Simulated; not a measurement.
# Photoemission of amorphous ZnInGaO4, part 4 of 7

How wide do site differences make the core lines of amorphous ZnInGaO4? Spin–orbit coupling is left out of the bands throughout.

DFT, PBE, plane-wave PAW, scalar-relativistic; PAW set soft_1.

So far. Step 4 (Dynamics at 1650 K): Beyond half the shortest lattice vector, 3.6 Å, g(r) counts periodic images.

**5. Dynamics at 300 K**

A short run with the thermostat set to 300 K, starting from rest and too brief to equilibrate, lets it settle further; the cutoff and mesh are cut down, since only a plausible structure is wanted.

File input.yaml:

```yaml
crystal:
  lattice:
    - [7.1105308875, 0.0, 0.0]
    - [0.0, 7.1105308875, 0.0]
    - [0.0, 0.0, 7.1105308875]
  atoms:
    - { symbol: In, position: [0.1932770779, 1.0958840275, 0.07223215] }
    - { symbol: In, position: [0.7630113274, 0.8936227455, 0.2752757779] }
    - { symbol: In, position: [0.4595304388, 0.6342663188, 0.0653153936] }
    - { symbol: In, position: [0.2275141318, 0.3709678569, 0.6709030555] }
    - { symbol: Ga, position: [0.5366604087, 0.2799735199, 0.3982212118] }
    - { symbol: Ga, position: [0.7078481603, 0.5611269581, 0.6866587181] }
    - { symbol: Ga, position: [-0.0394101461, 0.5689111298, -0.0042661151] }
    - { symbol: Ga, position: [0.4083823011, 0.8004223768, 0.4390840245] }
    - { symbol: Zn, position: [0.9287755157, 0.3743238154, 0.4143627753] }
    - { symbol: Zn, position: [0.4236660306, 1.0413729083, -0.2339794192] }
    - { symbol: Zn, position: [1.0491911042, 0.8373184005, 0.7191409042] }
    - { symbol: Zn, position: [0.7746096991, 1.1790179752, 1.010532893] }
    - { symbol: O, position: [1.2383663561, 0.671228783, 0.6104943976] }
    - { symbol: O, position: [0.2547202039, 1.3235745983, 0.3468935001] }
    - { symbol: O, position: [1.3083133055, 0.8708690634, 0.1869663571] }
    - { symbol: O, position: [0.7779782835, 0.2018881391, 0.2814185239] }
    - { symbol: O, position: [0.1759972771, 0.048135116, -0.2756472002] }
    - { symbol: O, position: [0.8177384075, 0.7746535984, 0.5624051965] }
    - { symbol: O, position: [0.9271745888, 0.3973228259, 0.6946189169] }
    - { symbol: O, position: [0.5835316248, 0.3227971201, 0.6653969653] }
    - { symbol: O, position: [0.7301245464, 0.6569074725, 0.9288840697] }
    - { symbol: O, position: [0.4892614075, 0.1696766396, 0.0222668019] }
    - { symbol: O, position: [0.5273412739, 0.5752807711, 0.3645661994] }
    - { symbol: O, position: [1.175434673, 0.4038811664, -0.0127425498] }
    - { symbol: O, position: [1.4495723389, 0.7247362483, -0.2439148646] }
    - { symbol: O, position: [0.9287995975, 0.5579988687, 1.233469804] }
    - { symbol: O, position: [0.9212307207, 0.9790034036, -0.017389947] }
    - { symbol: O, position: [0.5385744254, 0.9891288019, 0.4563232104] }
kpoints:
  mp_grid: { grid: [1, 1, 1] }
scf:
  occupations: { method: fermi_dirac, width: 0.1 }
  n_extra_bands: 20
hamiltonian:
  xc: pbe
  pseudopotentials: { kind: paw, paw: { folder: soft_1 } }
output:
  forces: true
basis:
  ecutwfc: 320
md:
  timestep: 1.5
  n_steps: 264
  ensemble: nvt_langevin
  temperature: 300
  seed: 0
```

The run is started by

```bash
dft run input.yaml --threads 8 --pin off --max-ram 23552MiB --backend cpu --events-out ev --progress --plain --runs-dir out
```

Numbers of over 12 decimals in the logs are rounded to 6 here.

The log of the run:

```text
[...]
Crystal: 28 atoms, lattice volume = 359.506 Å³
Basis set: ecut = 320 eV, 4697 PW (Γ), exchange–correlation on 90×90×90 points (8 copies of the dense FFT grid, shifted against one another)
Bands: 144, of which v1, the nominal top of the filled ones, is band 124 counted from 1 (123 counted from 0)
Symmetry: 1 space group operations
k-points: 1
[...]
SCF iter   1: F=—  HF=-59872.774255 eV  |F-HF|=—  |Δ(HF+E_count)|=         —  Δρ=1.02e-1  dr2=2.85e1  ethr=3.10e-3  ⟨swp⟩=5.0  Hψ=575  notcnv=0  defer=4
[...]
SCF iter  16: F=-59864.934627 eV  HF=-59864.934627 eV  |F-HF|=1.99e-9  |Δ(HF+E_count)|=   8.70e-9  Δρ=1.06e-6  dr2=3.54e-9  ethr=1.13e-11  ⟨swp⟩=4.0  Hψ=459  notcnv=0
SCF 1 converged in 16 iterations: F = -59864.934627 eV  dr2 = 3.54e-9
[...]
md step     0: t =     0.00 fs  T =     0.0 K  F+E_penalty+E_count = -59864.93462720 eV  E_kin = 0.000000 eV  (16 SCF iters)
[...]
SCF iter   8: F=-59865.005529 eV  HF=-59865.005529 eV  |F-HF|=1.01e-8  |Δ(HF+E_count)|=  7.28e-12  Δρ=2.17e-6  dr2=1.45e-8  ethr=1.13e-11  ⟨swp⟩=4.0  Hψ=461  notcnv=0
SCF 2 converged in 8 iterations: F = -59865.005529 eV  dr2 = 1.45e-8
md step     1: t =     1.50 fs  T =    26.5 K  F+E_penalty+E_count = -59865.00552919 eV  E_kin = 0.095982 eV  (8 SCF iters)
[...]
SCF iter   9: F=-59865.214092 eV  HF=-59865.214092 eV  |F-HF|=9.37e-9  |Δ(HF+E_count)|=   2.12e-9  Δρ=2.09e-6  dr2=1.34e-8  ethr=1.13e-11  ⟨swp⟩=4.0  Hψ=406  notcnv=0
SCF 3 converged in 9 iterations: F = -59865.214092 eV  dr2 = 1.34e-8
[...]
md step     2: t =     3.00 fs  T =    91.0 K  F+E_penalty+E_count = -59865.21409200 eV  E_kin = 0.329324 eV  (9 SCF iters)
[... from here on, the SCF cycles and remarks between the steps are left out ...]
md step     3: t =     4.50 fs  T =   182.4 K  F+E_penalty+E_count = -59865.52958567 eV  E_kin = 0.660291 eV  (9 SCF iters)
md step     4: t =     6.00 fs  T =   282.8 K  F+E_penalty+E_count = -59865.90731491 eV  E_kin = 1.023490 eV  (9 SCF iters)
md step     5: t =     7.50 fs  T =   392.6 K  F+E_penalty+E_count = -59866.30889418 eV  E_kin = 1.420942 eV  (7 SCF iters)
md step     6: t =     9.00 fs  T =   496.7 K  F+E_penalty+E_count = -59866.69930405 eV  E_kin = 1.797866 eV  (8 SCF iters)
md step     7: t =    10.50 fs  T =   584.4 K  F+E_penalty+E_count = -59867.05279932 eV  E_kin = 2.115045 eV  (7 SCF iters)
md step     8: t =    12.00 fs  T =   674.5 K  F+E_penalty+E_count = -59867.35834860 eV  E_kin = 2.441347 eV  (8 SCF iters)
md step     9: t =    13.50 fs  T =   713.5 K  F+E_penalty+E_count = -59867.61117518 eV  E_kin = 2.582242 eV  (6 SCF iters)
md step    10: t =    15.00 fs  T =   751.8 K  F+E_penalty+E_count = -59867.81271600 eV  E_kin = 2.720944 eV  (9 SCF iters)
md step    11: t =    16.50 fs  T =   744.8 K  F+E_penalty+E_count = -59867.97142306 eV  E_kin = 2.695784 eV  (7 SCF iters)
md step    12: t =    18.00 fs  T =   784.1 K  F+E_penalty+E_count = -59868.10802271 eV  E_kin = 2.838040 eV  (7 SCF iters)
md step    13: t =    19.50 fs  T =   796.4 K  F+E_penalty+E_count = -59868.23140812 eV  E_kin = 2.882237 eV  (7 SCF iters)
md step    14: t =    21.00 fs  T =   808.2 K  F+E_penalty+E_count = -59868.35293574 eV  E_kin = 2.925136 eV  (7 SCF iters)
md step    15: t =    22.50 fs  T =   805.0 K  F+E_penalty+E_count = -59868.48155140 eV  E_kin = 2.913359 eV  (7 SCF iters)
md step    16: t =    24.00 fs  T =   859.6 K  F+E_penalty+E_count = -59868.62114394 eV  E_kin = 3.111249 eV  (8 SCF iters)
md step    17: t =    25.50 fs  T =   856.3 K  F+E_penalty+E_count = -59868.76815412 eV  E_kin = 3.099311 eV  (8 SCF iters)
md step    18: t =    27.00 fs  T =   885.1 K  F+E_penalty+E_count = -59868.92396152 eV  E_kin = 3.203255 eV  (6 SCF iters)
md step    19: t =    28.50 fs  T =   924.3 K  F+E_penalty+E_count = -59869.09113973 eV  E_kin = 3.345458 eV  (7 SCF iters)
md step    20: t =    30.00 fs  T =   936.0 K  F+E_penalty+E_count = -59869.25688301 eV  E_kin = 3.387746 eV  (10 SCF iters)
md step    21: t =    31.50 fs  T =   936.0 K  F+E_penalty+E_count = -59869.40854169 eV  E_kin = 3.387767 eV  (7 SCF iters)
md step    22: t =    33.00 fs  T =  1002.2 K  F+E_penalty+E_count = -59869.53877625 eV  E_kin = 3.627422 eV  (7 SCF iters)
md step    23: t =    34.50 fs  T =   984.6 K  F+E_penalty+E_count = -59869.64184138 eV  E_kin = 3.563610 eV  (6 SCF iters)
md step    24: t =    36.00 fs  T =  1021.1 K  F+E_penalty+E_count = -59869.71494173 eV  E_kin = 3.695824 eV  (7 SCF iters)
md step    25: t =    37.50 fs  T =  1012.4 K  F+E_penalty+E_count = -59869.75376110 eV  E_kin = 3.664065 eV  (7 SCF iters)
md step    26: t =    39.00 fs  T =   965.8 K  F+E_penalty+E_count = -59869.75211977 eV  E_kin = 3.495674 eV  (6 SCF iters)
md step    27: t =    40.50 fs  T =   928.7 K  F+E_penalty+E_count = -59869.73121634 eV  E_kin = 3.361371 eV  (7 SCF iters)
md step    28: t =    42.00 fs  T =   940.2 K  F+E_penalty+E_count = -59869.71732434 eV  E_kin = 3.402789 eV  (6 SCF iters)
md step    29: t =    43.50 fs  T =   935.1 K  F+E_penalty+E_count = -59869.71299563 eV  E_kin = 3.384448 eV  (6 SCF iters)
md step    30: t =    45.00 fs  T =   903.8 K  F+E_penalty+E_count = -59869.72344259 eV  E_kin = 3.271222 eV  (9 SCF iters)
md step    31: t =    46.50 fs  T =   916.4 K  F+E_penalty+E_count = -59869.76481066 eV  E_kin = 3.316882 eV  (6 SCF iters)
md step    32: t =    48.00 fs  T =   891.8 K  F+E_penalty+E_count = -59869.83264064 eV  E_kin = 3.227726 eV  (6 SCF iters)
md step    33: t =    49.50 fs  T =   902.0 K  F+E_penalty+E_count = -59869.91280925 eV  E_kin = 3.264635 eV  (7 SCF iters)
md step    34: t =    51.00 fs  T =   902.9 K  F+E_penalty+E_count = -59870.00142641 eV  E_kin = 3.267812 eV  (7 SCF iters)
md step    35: t =    52.50 fs  T =   921.3 K  F+E_penalty+E_count = -59870.09888016 eV  E_kin = 3.334485 eV  (6 SCF iters)
md step    36: t =    54.00 fs  T =   936.5 K  F+E_penalty+E_count = -59870.19408109 eV  E_kin = 3.389275 eV  (6 SCF iters)
md step    37: t =    55.50 fs  T =   983.0 K  F+E_penalty+E_count = -59870.28044730 eV  E_kin = 3.557832 eV  (7 SCF iters)
md step    38: t =    57.00 fs  T =   993.1 K  F+E_penalty+E_count = -59870.36157099 eV  E_kin = 3.594341 eV  (6 SCF iters)
md step    39: t =    58.50 fs  T =  1014.0 K  F+E_penalty+E_count = -59870.43728411 eV  E_kin = 3.669832 eV  (6 SCF iters)
[...]
md step    64: t =    96.00 fs  T =   735.4 K  F+E_penalty+E_count = -59871.34748304 eV  E_kin = 2.661465 eV  (6 SCF iters)
md step    65: t =    97.50 fs  T =   739.1 K  F+E_penalty+E_count = -59871.33608729 eV  E_kin = 2.674940 eV  (7 SCF iters)
md step    66: t =    99.00 fs  T =   722.7 K  F+E_penalty+E_count = -59871.31114081 eV  E_kin = 2.615508 eV  (7 SCF iters)
md step    67: t =   100.50 fs  T =   720.5 K  F+E_penalty+E_count = -59871.28775121 eV  E_kin = 2.607678 eV  (7 SCF iters)
md step    68: t =   102.00 fs  T =   731.8 K  F+E_penalty+E_count = -59871.27656026 eV  E_kin = 2.648692 eV  (6 SCF iters)
md step    69: t =   103.50 fs  T =   743.7 K  F+E_penalty+E_count = -59871.28071212 eV  E_kin = 2.691567 eV  (7 SCF iters)
md step    70: t =   105.00 fs  T =   743.4 K  F+E_penalty+E_count = -59871.29876783 eV  E_kin = 2.690698 eV  (10 SCF iters)
md step    71: t =   106.50 fs  T =   716.4 K  F+E_penalty+E_count = -59871.32256367 eV  E_kin = 2.592793 eV  (6 SCF iters)
md step    72: t =   108.00 fs  T =   712.6 K  F+E_penalty+E_count = -59871.34368968 eV  E_kin = 2.579161 eV  (6 SCF iters)
md step    73: t =   109.50 fs  T =   701.2 K  F+E_penalty+E_count = -59871.35840772 eV  E_kin = 2.538007 eV  (6 SCF iters)
md step    74: t =   111.00 fs  T =   702.0 K  F+E_penalty+E_count = -59871.36567063 eV  E_kin = 2.540675 eV  (7 SCF iters)
SCF iter   1: F=—  HF=-59871.363780 eV  |F-HF|=—  |Δ(HF+E_count)|=         —  Δρ=2.40e-4  dr2=6.43e-5  ethr=2.84e-7  ⟨swp⟩=3.0  Hψ=376  notcnv=0  defer=10
[...]
SCF iter   7: F=-59871.363762 eV  HF=-59871.363762 eV  |F-HF|=2.26e-10  |Δ(HF+E_count)|=   2.18e-9  Δρ=1.00e-6  dr2=3.19e-9  ethr=1.13e-11  ⟨swp⟩=4.0  Hψ=414  notcnv=0
SCF 76 converged in 7 iterations: F = -59871.363762 eV  dr2 = 3.19e-9
md step    75: t =   112.50 fs  T =   696.9 K  F+E_penalty+E_count = -59871.36376238 eV  E_kin = 2.522391 eV  (7 SCF iters)
SCF iter   1: F=—  HF=-59871.344975 eV  |F-HF|=—  |Δ(HF+E_count)|=         —  Δρ=2.37e-4  dr2=6.40e-5  ethr=2.59e-7  ⟨swp⟩=4.0  Hψ=426  notcnv=0  defer=10
[...]
SCF iter   2: F=—  HF=-59871.344960 eV  |F-HF|=—  |Δ(HF+E_count)|=   1.52e-5  Δρ=1.09e-4  dr2=1.29e-5  ethr=2.58
```

Elapsed: 2.2 min, on 8 threads of Arm Neoverse V2, shared host; peak memory 0.53 GiB; 15 min of CPU time.

The trajectory, sampled:

```csv
time (fs),T (K),potential (meV/atom)
0.0,0,0.0
27.0,885,-142.5
52.5,921,-184.4
79.5,805,-208.3
105.0,743,-227.3
132.0,546,-223.1
159.0,492,-219.2
184.5,550,-239.5
211.5,339,-221.4
237.0,381,-234.0
264.0,389,-237.6
291.0,404,-245.6
316.5,472,-252.7
343.5,382,-254.9
369.0,365,-255.7
396.0,307,-259.3
```

Mean square displacement at the end: In 0.13 Å², Ga 0.18 Å², Zn 0.26 Å², O 0.21 Å².

Positions (Å) and forces (eV/Å) at 396.0 fs:

```xyz
28
Lattice="7.111 0.000 0.000 0.000 7.111 0.000 0.000 0.000 7.111" Properties=species:S:1:pos:R:3:forces:R:3 pbc="T T T"
In    1.651    7.945    0.493   -0.399    0.186    0.815
In    5.714    6.518    2.256   -0.374    0.886    0.231
In    3.305    4.228    0.211   -0.143   -0.425   -0.301
In    1.642    2.668    4.884   -0.588    0.126   -0.697
Ga    3.666    2.159    2.608   -0.212   -0.540    0.605
Ga    5.017    4.093    4.583    1.155   -0.367    1.179
Ga    0.032    4.709    0.068   -0.095    0.125   -1.664
Ga    2.645    5.661    2.726   -0.312   -0.064   -0.324
Zn    6.854    2.981    2.467    0.880    0.311    0.440
Zn    3.529    7.388   -1.982    0.570    0.511    0.353
Zn    7.202    6.634    5.279   -0.377   -0.217   -0.147
Zn    5.485    8.884    7.112   -0.214   -0.103   -0.202
O     9.089    4.922    4.380    0.768    0.916    1.269
O     1.717    9.101    2.351    0.341    0.145    0.376
O     9.090    5.837    0.949    0.740    0.007    0.310
O     5.485    1.728    2.006   -0.739   -0.708    0.075
O     1.582    0.580   -1.651   -0.224    0.604   -0.542
O     5.777    5.931    4.347   -0.444   -0.474   -0.320
O     6.773    3.144    4.403   -0.660    0.121   -0.291
O     3.786    2.488    4.592    0.249    0.490   -1.537
O     5.370    3.941    6.643   -0.390   -0.108   -0.864
O     3.562    1.432   -0.147    0.573   -0.046    0.323
O     3.856    4.238    2.359    0.280   -0.436   -0.274
O     8.391    3.329   -0.226    0.697   -0.010    0.059
O    10.378    5.314   -1.848   -0.929   -1.154   -0.953
O     6.766    4.808    8.861   -0.342   -0.399    2.674
O     6.628    7.011    0.154   -0.019    0.432    0.120
O     3.658    7.168    3.129    0.207    0.191   -0.710
```

The pair distribution g(r) has structure finer than the step of the table below, so its rows give means over 0.2 Å, whole bins alone (the curve runs from 0.0311 to 4.95 Å). Peaks (Å: height): O–O 2.71: 1.84, 2.83: 3.75, 3.02: 3.35, 3.58: 1.58; O–In 2.21: 9.76, 2.33: 6.43, 3.76: 2.09, 4.45: 2.00; O–Ga 1.96: 9.12, 3.39: 1.41, 3.89: 1.66, 4.32: 1.59; In–In 3.27: 5.39, 3.76: 6.59, 3.89: 3.80, 4.08: 3.46; In–Ga 2.96: 3.29, 3.20: 7.70, 3.45: 7.23, 3.64: 2.17.

From the last frames. The pair distribution g(r) by r; means over each step:

```csv
r (Å),O–O,O–In,O–Ga,In–In,In–Ga
1.2,0,0,0,0,0
1.4,0.160,0,0,0,0
1.6,0.317,0,0.157,0,0
1.8,0,0,2.35,0,0
2.0,0,1.09,6.09,0,0
2.2,0,5.96,1.21,0,0
2.4,0,2.04,0.852,0,0
2.6,0.756,0.650,0.565,0,0
2.8,2.31,0.303,0.198,0,0.0568
3.0,2.91,0.446,0.199,0,1.70
3.2,1.70,0.563,0.565,1.73,4.95
3.4,0.862,0.474,0.663,1.56,3.19
3.6,0.871,0.171,0.984,0,1.26
3.8,0.612,1.21,1.01,3.21,1.27
4.0,0.348,1.01,0.962,1.24,0.969
4.2,0.984,0.982,1.17,0.324,0.811
4.4,0.750,1.33,1.18,0,0.0715
4.6,0.689,0.915,0.951,0.849,0.219
4.8,1.13,1.13,1.04,0.773,1.20
```

Beyond half the shortest lattice vector, 3.6 Å, g(r) counts periodic images.

This step gave:

| Item | Value |
| --- | --- |
| free energy | -59872.1962 eV |
| energy at zero smearing | -59872.1960 eV |
| Fermi energy | 8.384 eV |
| gap by band count | 1.910 eV |

(Continued in part 5 of 7.)

[Logs are printed without paths, hosts, clocks, repeated set-up lines and the standing remarks that a program may print on its own settings, such as how far it seeks lower states.]

[Hosts, paths, dates, database ids (printed as entryN), source tags and the programs' standing remarks are cut or masked in the printed files.]

[Maps of the electrostatic potential energy from the program leave out the sawtooth potential of an applied field or a dipole correction, so their vacuum need not be flat; work functions include it.]
